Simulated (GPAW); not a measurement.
Records of electronic-structure calculations.

### Conductance along a series: a K chain with one bond drawn out

The cell holds 10 atoms: 10 K. Its edges and angles: a = 9.000 Å, b = 9.000 Å, c = 41.200 Å, α = 90.0°, β = 90.0°, γ = 90.0°. Regions: left lead, 5 atoms (5 K); right lead, 5 atoms (5 K). Vacuum lies along a and b. The structure is stacked along c, and the current runs across the ab planes.

```xyz
10
Lattice="9.0000 0.0000 0.0000 0.0000 9.0000 0.0000 0.0000 0.0000 41.2000" Properties=species:S:1:pos:R:3
K     4.5000    4.5000    2.0500
K     4.5000    4.5000    6.1500
K     4.5000    4.5000   10.2500
K     4.5000    4.5000   14.3500
K     4.5000    4.5000   18.4500
K     4.5000    4.5000   22.7500
K     4.5000    4.5000   26.8500
K     4.5000    4.5000   30.9500
K     4.5000    4.5000   35.0500
K     4.5000    4.5000   39.1500
```

* method: GPAW LCAO, PAW setups; Landauer transmission from Green's functions with principal layers (ASE), zero bias
* program: GPAW 26.7.0
* settings of one run: stretch 0.2 Å, DZP basis, PBE, grid spacing 0.2 Å, smearing width 0.1 eV, energies (-3, 3, 0.075) eV, broadening 0.0001 eV, 9 k-points along the leads, period 12.3 Å, temperature 500 K, bias (0.1, 0.2, 0.5, 1, 1.5, 2) V
* cost: 9 runs, 18 min in all on 1 thread of Arm Neoverse N1, shared host (the runs of this entry)
* notes: The geometry was built from estimated bond lengths and not relaxed, so the numbers describe this model structure. The currents use the zero-bias T(E) throughout, which holds only while the bias is small against the distance to the nearest feature. Atomic orbitals end short of the vacuum, so tunnelling across a wide gap comes out too low.
* conductance, first and last member: 0.995 and 0.242 G₀
* largest and smallest: 0.995 and 0.242 G₀

As the extra bond length goes from 0.2 to 3.2 Å, the conductance goes from 0.995 to 0.242 G₀. The conductance falls at every step of the series.

[Logs are printed without paths, hosts, clocks, repeated set-up lines and the standing remarks that a program may print on its own settings, such as how far it seeks lower states.]

[Hosts, paths, dates, database ids (printed as entryN), source tags and the programs' standing remarks are cut or masked in the printed files.]
